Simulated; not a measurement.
# Calculated records

## Gap series from Cu(111) / 4.0 Å vacuum / Cu(111)

The cell holds 24 atoms: 24 Cu. Cell: a = 2.556 Å, b = 2.556 Å, c = 63.916 Å, α = 90.0°, β = 90.0°, γ = 120.0°. It derives from Cu. Regions: left lead, 12 atoms (12 Cu); right lead, 12 atoms (12 Cu). Vacuum lies along c.

- method: plane-wave DFT, PBE, PAW files; density and current solved under bias between two reservoirs (Landauer), atoms on ideal sites; PAW set soft_1 (and 2 further levels or steps)
- program: unnamed code
- settings of one run: cutoff 420 eV, 9×9×1 k-mesh, Fermi-Dirac occupations, smearing width 0.1 eV, left face Cu(111), right face Cu(111), gap 4 A, plane to plane, PAW set soft 1
- cost: 2 runs, 18 min in all on 4 threads of Arm Neoverse V1, shared host (the runs of this entry)
- notes: The program’s warnings: xc potential rough in thin density.
- I/V at 0.4 V, gap 4 Å: 0.1501 G0 per cell
- I/V at 0.4 V, gap 5.5 Å: 0.008927 G0 per cell
- decay constant β between the two widest gaps: 1.88 Å⁻¹
- apparent barrier ħ²β²/8m from the widest gaps: 3.37 eV

Between the two widest gaps the current (at 0.4 V) falls by a factor of 6.6 per ångström (β = 1.9 Å⁻¹), an apparent barrier of 3.4 eV. The gaps are counted from plane to plane of nuclei.

[Hosts, paths, dates, database ids (printed as entryN), source tags and the programs' standing remarks are cut or masked in the printed files.]
